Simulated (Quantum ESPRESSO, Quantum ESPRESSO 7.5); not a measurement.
# 1T-CrTe2, 1 layer: cutoff convergence

Aim: how far one choice must go before the vacuum level and the energy of 1T-CrTe2, 1 layer stand still, and what it costs.

Calculated with Quantum ESPRESSO 7.5; plane-wave DFT, PBE, SSSP efficiency pseudopotentials.

### 1. The starting structure

The cell holds 3 atoms: 2 Te and 1 Cr. Cell: a = 3.690 Å, b = 3.690 Å, c = 20.155 Å, α = 90.0°, β = 90.0°, γ = 120.0°. It derives from CrTe2. Vacuum lies along c.

This sheet is a model structure: its symmetry is held, and its stability is not tested here.

### 2. Self-consistent run: ecutwfc 68 Ry, ecutrho 544 Ry

The first run is the reference of the series.

c0.in reads:

```
&control
  prefix = 'c0'
  outdir = './out'
  pseudo_dir = './pseudo'
  calculation = 'scf'
  tprnfor = .true.
/
&system
  ibrav = 0
  nat = 3
  ntyp = 2
  ecutwfc = 68
  ecutrho = 544
  occupations = 'smearing'
  smearing = 'fd'
  degauss = 0.004
  assume_isolated = 'esm'
  esm_bc = 'bc1'
  nspin = 2
  starting_magnetization(2) = 0.5
/
&electrons
  conv_thr = 1e-07
  mixing_beta = 0.4
  electron_maxstep = 120
  mixing_mode = 'local-TF'
/
ATOMIC_SPECIES
  Te  127.6000  Te_pbe_v1.uspp.F.UPF
  Cr  51.9961  cr_pbe_v1.5.uspp.F.UPF
CELL_PARAMETERS angstrom
  3.69000000000000 0.00000000000000 0.00000000000000
  -1.84500000000000 3.19563373996458 0.00000000000000
  0.00000000000000 0.00000000000000 20.15537699807804
ATOMIC_POSITIONS crystal
  Te  0.666666666667 0.333333333333 -0.078276308064
  Cr  0.000000000000 0.000000000000 0.000000000000
  Te  0.333333333333 0.666666666667 0.078276308064
K_POINTS automatic
  6 6 1 0 0 0
```

The run is started by

```sh
$ OMP_NUM_THREADS=1 mpirun -n 4 pw.x -nk 2 -in c0.in > c0.out
```

The program printed:

```text
Program PWSCF v.7.5 starts
[citation notice left out]

     Parallel version (MPI & OpenMP), running on       4 processor cores
     Number of MPI processes:                 4
     Threads/MPI process:                     1

     MPI processes distributed on     1 nodes
[...]
Current dimensions of program PWSCF are:
     Max number of different atomic species (ntypx) = 10
     Max number of k-points (npk) =  40000
     Max angular momentum in pseudopotentials (lmaxx) =  4
     Message from routine setup:
     using ibrav=0 with symmetry is DISCOURAGED, use correct ibrav instead

     K-points division:     npool     =       2
     R & G space division:  proc/nbgrp/npool/nimage =       2
     Subspace diagonalization in iterative solution of the eigenvalue problem:
     a serial algorithm will be used

     Parallelization info
     --------------------
     sticks:   dense  smooth     PW     G-vecs:    dense   smooth      PW
     Min         906     456    126               171790    60784    9348
     Max         907     457    127               171813    60807    9371
     Sum        1813     913    253               343603   121591   18719

     Using Slab Decomposition

     bravais-lattice index     =            0
     lattice parameter (alat)  =       6.9731  a.u.
     unit-cell volume          =    1603.8764 (a.u.)^3
     number of atoms/cell      =            3
     number of atomic types    =            2
     number of electrons       =        26.00
     number of Kohn-Sham states=           17
     kinetic-energy cutoff     =      68.0000  Ry
     charge density cutoff     =     544.0000  Ry
     scf convergence threshold =      1.0E-07
     mixing beta               =       0.4000
     number of iterations used =            8  local-TF  mixing
     Exchange-correlation=  SLA  PW   PBX  PBC
                           (   1   4   3   4   0   0   0)

     Effective Screening Medium Method
     =================================
     Boundary Conditions: Vacuum-Slab-Vacuum
     total charge in unit cell        =   0.0000
     grid points for fit at edges     =        4

     celldm(1)=   6.973089  celldm(2)=   0.000000  celldm(3)=   0.000000
     celldm(4)=   0.000000  celldm(5)=   0.000000  celldm(6)=   0.000000

     crystal axes: (cart. coord. in units of alat)
               a(1) = (   1.000000   0.000000   0.000000 )
               a(2) = (  -0.500000   0.866025   0.000000 )
               a(3) = (   0.000000   0.000000   5.462162 )

     reciprocal axes: (cart. coord. in units 2 pi/alat)
               b(1) = (  1.000000  0.577350 -0.000000 )
               b(2) = (  0.000000  1.154701  0.000000 )
               b(3) = (  0.000000 -0.000000  0.183078 )

     PseudoPot. # 1 for Te read from file:
     ./pseudo/Te_pbe_v1.uspp.F.UPF
     Pseudo is Ultrasoft + core correction, Zval =  6.0
     Generated by new atomic code, or converted to UPF format
     Using radial grid of  891 points,  5 beta functions with:
                l(1) =   0
                l(2) =   0
                l(3) =   1
                l(4) =   1
                l(5) =   2
     Q(r) pseudized with  6 coefficients,  rinner =    1.800   1.800   1.800
                                                       1.800   1.800

     PseudoPot. # 2 for Cr read from file:
     ./pseudo/cr_pbe_v1.5.uspp.F.UPF
     Pseudo is Ultrasoft + core correction, Zval = 14.0
     Generated by new atomic code, or converted to UPF format
     Using radial grid of  857 points,  6 beta functions with:
                l(1) =   0
                l(2) =   0
                l(3) =   1
                l(4) =   1
                l(5) =   2
                l(6) =   2
     Q(r) pseudized with  8 coefficients,  rinner =    0.950   0.950   0.950
                                                       0.950   0.950

     atomic species   valence    mass     pseudopotential
     Te                6.00   127.60000     Te( 1.00)
     Cr               14.00    51.99610     Cr( 1.00)

     Starting magnetic structure
     atomic species   magnetization
     Te              0.000
     Cr              0.500

     12 Sym. Ops., with inversion, found

   Cartesian axes

     site n.     atom                  positions (alat units)
         1        Te     tau(   1) = (   0.5000000   0.2886751  -0.4275579  )
         2        Cr     tau(   2) = (   0.0000000   0.0000000   0.0000000  )
         3        Te     tau(   3) = (  -0.0000000   0.5773503   0.4275579  )

     number of k points=     7  Fermi-Dirac smearing, width (Ry)=  0.0040
                       cart. coord. in units 2pi/alat
        k(    1) = (   0.0000000   0.0000000   0.0000000), wk =   0.0277778
        k(    2) = (   0.0000000   0.1924501   0.0000000), wk =   0.1666667
        k(    3) = (   0.0000000   0.3849002   0.0000000), wk =   0.1666667
        k(    4) = (   0.0000000  -0.5773503   0.0000000), wk =   0.0833333
        k(    5) = (   0.1666667   0.2886751   0.0000000), wk =   0.1666667
        k(    6) = (   0.1666667   0.4811252   0.0000000), wk =   0.3333333
        k(    7) = (   0.3333333   0.5773503   0.0000000), wk =   0.0555556

     Dense  grid:   343603 G-vectors     FFT dimensions: (  54,  54, 288)

     Smooth grid:   121591 G-vectors     FFT dimensions: (  40,  40, 200)

     Estimated max dynamical RAM per process >     449.41 MB

     Estimated total dynamical RAM >       1.59 GB

     Check: negative core charge=   -0.000001
     Generating pointlists ...
     new r_m :   0.2964 (alat units)  2.0665 (a.u.) for type    1
     new r_m :   0.2964 (alat units)  2.0665 (a.u.) for type    2

     Initial potential from superposition of free atoms

     starting charge      24.9996, renormalised to      26.0000

     negative rho (up, down):  1.188E-03 8.695E-04
     Starting wfcs are   18 randomized atomic wfcs

     total cpu time spent up to now is        2.1 secs

     per-process dynamical memory:   141.0 Mb

     Self-consistent Calculation

     iteration #  1     ecut=    68.00 Ry     beta= 0.40
     Davidson diagonalization with overlap
     ethr =  1.00E-02,  avg # of iterations =  3.9

     negative rho (up, down):  4.503E-04 1.495E-03

     total cpu time spent up to now is        5.9 secs

     total energy              =    -228.21338637 Ry
     estimated scf accuracy    <       0.35743362 Ry

     total magnetization       =     2.69 Bohr mag/cell
     absolute magnetization    =     4.41 Bohr mag/cell

     iteration #  2     ecut=    68.00 Ry     beta= 0.40
[...]
total energy              =    -228.52010782 Ry
     estimated scf accuracy    <       0.28091378 Ry

     total magnetization       =     2.26 Bohr mag/cell
     absolute magnetization    =     2.98 Bohr mag/cell

     iteration # 11     ecut=    68.00 Ry     beta= 0.40
[...]
negative rho (up, down):  1.030E-08 3.187E-03

[...]
total energy              =    -228.51417234 Ry
     estimated scf accuracy    <       0.07273871 Ry

     total magnetization       =     2.40 Bohr mag/cell
     absolute magnetization    =     3.20 Bohr mag/cell

     iteration # 12     ecut=    68.00 Ry     beta= 0.40
[...]
negative rho (up, down):  1.842E-09 3.873E-03

[...]
total energy              =    -228.51021440 Ry
     estimated scf accuracy    <       0.01560711 Ry

     total magnetization       =     2.43 Bohr mag/cell
     absolute magnetization    =     3.32 Bohr mag/cell

     iteration # 13     ecut=    68.00 Ry     beta= 0.40
[...]
negative rho (up, down):  8.395E-09 3.652E-03

[...]
total energy              =    -228.52680111 Ry
     estimated scf accuracy    <       0.03613971 Ry

     total magnetization       =     2.44 Bohr mag/cell
     absolute magnetization    =     3.54 Bohr mag/cell

     iteration # 14     ecut=    68.00 Ry     beta= 0.40
[...]
negative rho (up, down):  8.874E-04 3.989E-03

[...]
total energy              =    -228.51360811 Ry
     estimated scf accuracy    <       0.02246089 Ry

     total magnetization       =     2.44 Bohr mag/cell
     absolute magnetization    =     3.51 Bohr mag/cell

[...]
iteration # 19     ecut=    68.00 Ry     beta= 0.40
[...]
c_bands:  1 eigenvalues not converged
     c_bands:  2 eigenvalues not converged
     c_bands:  2 eigenvalues not converged
[...]
negative rho (up, down):  1.798E-04 3.210E-03

[...]
total energy              =    -228.52199258 Ry
     estimated scf accuracy    <       0.00071389 Ry

     total magnetization       =     2.44 Bohr mag/cell
     absolute magnetization    =     3.34 Bohr mag/cell

     iteration # 20     ecut=    68.00 Ry     beta= 0.40
[...]
negative rho (up, down):  2.518E-04 3.235E-03

[...]
total energy              =    -228.52199114 Ry
     estimated scf accuracy    <       0.00006056 Ry

     total magnetization       =     2.44 Bohr mag/cell
     absolute magnetization    =     3.32 Bohr mag/cell

     iteration # 21     ecut=    68.00 Ry     beta= 0.40
[...]
negative rho (up, down):  2.565E-04 3.226E-03

[...]
total energy              =    -228.52201892 Ry
     estimated scf accuracy    <       0.00003603 Ry

     total magnetization       =     2.44 Bohr mag/cell
     absolute magnetization    =     3.32 Bohr mag/cell

     iteration # 22     ecut=    68.00 Ry     beta= 0.40
[...]
negative rho (up, down):  2.742E-04 3.239E-03

[...]
total energy              =    -228.52200664 Ry
     estimated scf accuracy    <       0.00001065 Ry

     total magnetization       =     2.44 Bohr mag/cell
     absolute magnetization    =     3.32 Bohr mag/cell

     iteration # 23     ecut=    68.00 Ry     beta= 0.40
[...]
negative rho (up, down):  2.781E-04 3.240E-03

[...]
total energy              =    -228.52201410 Ry
     estimated scf accuracy    <       0.00000186 Ry

     total magnetization       =     2.44 Bohr mag/cell
     absolute magnetization    =     3.32 Bohr mag/cell

     iteration # 24     ecut=    68.00 Ry     beta= 0.40
[...]
negative rho (up, down):  2.819E-04 3.242E-03

[...]
total energy              =    -228.52201262 Ry
     estimated scf accuracy    <       0.00000107 Ry

     total magnetization       =     2.44 Bohr mag/cell
     absolute magnetization    =     3.32 Bohr mag/cell

     iteration # 25     ecut=    68.00 Ry     beta= 0.40
[...]
negative rho (up, down):  2.796E-04 3.240E-03

[...]
total energy              =    -228.52201272 Ry
     estimated scf accuracy    <       0.00000012 Ry

     total magnetization       =     2.44 Bohr mag/cell
     absolute magnetization    =     3.32 Bohr mag/cell

     iteration # 26     ecut=    68.00 Ry     beta= 0.40
[...]
negative rho (up, down):  2.785E-04 3.239E-03

     Magnetic moment per site  (integrated on atomic sphere of radius R)
     atom   1 (R=0.296)  charge=  3.0287  magn= -0.1302
     atom   2 (R=0.296)  charge= 12.4644  magn=  2.6355
     atom   3 (R=0.296)  charge=  3.0287  magn= -0.1302

[...]
End of self-consistent calculation

 ------ SPIN UP ------------

          k = 0.0000 0.0000 0.0000 ( 15105 PWs)   bands (ev):

   -77.5715 -48.9364 -48.9364 -48.9225 -17.4952 -16.2316  -9.5755  -7.4740
    -7.4740  -6.3071  -6.3071  -6.0285  -5.9229  -3.6497  -3.6497  -1.9333
    -1.9332

          k = 0.0000 0.1925 0.0000 ( 15168 PWs)   bands (ev):

   -77.5713 -48.9401 -48.9373 -48.9218 -17.1625 -16.0201  -9.2337  -8.1009
    -7.3712  -6.8900  -6.4998  -6.1255  -5.5834  -4.7616  -4.0281  -3.3369
    -2.2634

          k = 0.0000 0.3849 0.0000 ( 15202 PWs)   bands (ev):

   -77.5708 -48.9476 -48.9391 -48.9204 -16.2944 -15.5518  -9.3672  -8.7443
    -8.1995  -7.3567  -6.4881  -6.4504  -6.1332  -5.3125  -4.9658  -3.2877
    -2.4856

          k = 0.0000-0.5774 0.0000 ( 15226 PWs)   bands (ev):

   -77.5706 -48.9513 -48.9400 -48.9197 -15.5238 -15.4390 -10.3765  -9.2747
    -7.7475  -7.4716  -6.7213  -6.2815  -5.8955  -5.8418  -5.6032  -2.9244
    -2.5346

          k = 0.1667 0.2887 0.0000 ( 15177 PWs)   bands (ev):

   -77.5710 -48.9450 -48.9393 -48.9207 -16.5567 -15.6703  -8.7447  -8.6817
    -8.0416  -7.3750  -7.1299  -6.1167  -5.8367  -5.2028  -4.8526  -3.5751
    -2.9946

          k = 0.1667 0.4811 0.0000 ( 15184 PWs)   bands (ev):

   -77.5706 -48.9494 -48.9419 -48.9197 -15.6758 -15.3198  -9.8298  -9.1057
    -7.9930  -7.6150  -7.3618  -6.7186  -5.8046  -5.7137  -5.2929  -3.6840
    -2.8856

[...]
the Fermi energy is    -5.1403 ev

!    total energy              =    -228.52201275 Ry
     estimated scf accuracy    <          4.9E-09 Ry
     smearing contrib. (-TS)   =      -0.00099166 Ry
     internal energy E=F+TS    =    -228.52102109 Ry

     The total energy is F=E-TS. E is the sum of the following terms:
     one-electron contribution =     415.56935042 Ry
     hartree contribution      =    -211.16585453 Ry
     xc contribution           =     -51.50460835 Ry
     ewald contribution        =    -381.41990863 Ry

     total magnetization       =     2.44 Bohr mag/cell
     absolute magnetization    =     3.32 Bohr mag/cell

     convergence has been achieved in  26 iterations

     negative rho (up, down):  2.785E-04 3.239E-03

     Forces acting on atoms (cartesian axes, Ry/au):

     atom    1 type  1   force =     0.00000000   -0.00000000   -0.03232283
     atom    2 type  2   force =     0.00000000    0.00000000    0.00000000
     atom    3 type  1   force =     0.00000000    0.00000000    0.03232283

     Total force =     0.045711     Total SCF correction =     0.000044

[...]
=------------------------------------------------------------------------------=
   JOB DONE.
=------------------------------------------------------------------------------=
[...]
```

Wall time 1.9 min (4 MPI ranks of Arm Neoverse V1, shared host); peak memory 1.6 GiB; 7.5 min of CPU time.

This step gave:

| Property | Result |
| --- | --- |
| free energy | -3109.2004 eV |
| energy at zero smearing | -3109.1936 eV |
| Fermi energy | -5.140 eV |
| magnetization | 2.44 μB |
| absolute magnetization | 3.32 μB |
| site moments | -0.1302, 2.635, -0.1302 μB |
| vacuum line at the lower end of the cell, over the Fermi level | 5.140 eV |
| vacuum line at the upper end of the cell, over the Fermi level | 5.140 eV |

Electrostatic potential energy of an electron; zero at the Fermi level. The potential energy, planar mean by z:

| z (Å) | potential energy, planar mean (eV) |
| --- | --- |
| -10 | 5.14 |
| -9 | 5.14 |
| -8 | 5.14 |
| -7 | 5.14 |
| -6 | 5.14 |
| -5 | 5.14 |
| -4 | 5.06 |
| -3 | 3.95 |
| -2 | 12.6 |
| -1 | 5.67 |
| 0 | -12.1 |
| 1 | 5.67 |
| 2 | 12.6 |
| 3 | 3.95 |
| 4 | 5.06 |
| 5 | 5.14 |
| 6 | 5.14 |
| 7 | 5.14 |
| 8 | 5.14 |
| 9 | 5.14 |
| 10 | 5.14 |

The program's own clock; routines nest. Time by routine:

| routine | wall time (s) | calls |
| --- | --- | --- |
| PWSCF | 112.3 | 1 |
| electrons | 109.1 | 1 |
| c_bands | 50.45 | 26 |
| cegterg | 47 | 182 |
| h_psi | 38.49 | 1148 |
| fftw | 36.52 | 26108 |
| vloc_psi | 34.78 | 1148 |
| sum_band | 25.32 | 26 |
| newd | 12.43 | 27 |
| mix_rho | 10.76 | 26 |
| v_of_rho | 10.33 | 27 |
| ffts | 6.28 | 3113 |
| fft | 5.15 | 688 |
| calbec | 2.34 | 1358 |

The vacuum levels are read from the outermost 0.7 Å of the cell on either side.

The run needed 26 iterations to bring the estimated error under 1e-07 Ry; the largest force on any atom, held or free, is 0.83 eV/Å. The cell keeps a moment of 2.4 μB.

Inside the slab this potential holds the local part of the pseudopotentials, which can be repulsive at the nuclei; only its value in the vacuum has a meaning of its own.

[end of part 1 of 4]

[Logs are printed without paths, hosts, clocks, repeated set-up lines and the standing remarks that a program may print on its own settings, such as how far it seeks lower states.]

[Hosts, paths, dates, database ids (printed as entryN), source tags and the programs' standing remarks are cut or masked in the printed files.]

[Maps of the electrostatic potential energy from the unnamed code leave out the sawtooth potential of an applied field or a dipole correction, so their vacuum need not be flat; planar profiles and work functions include it.]
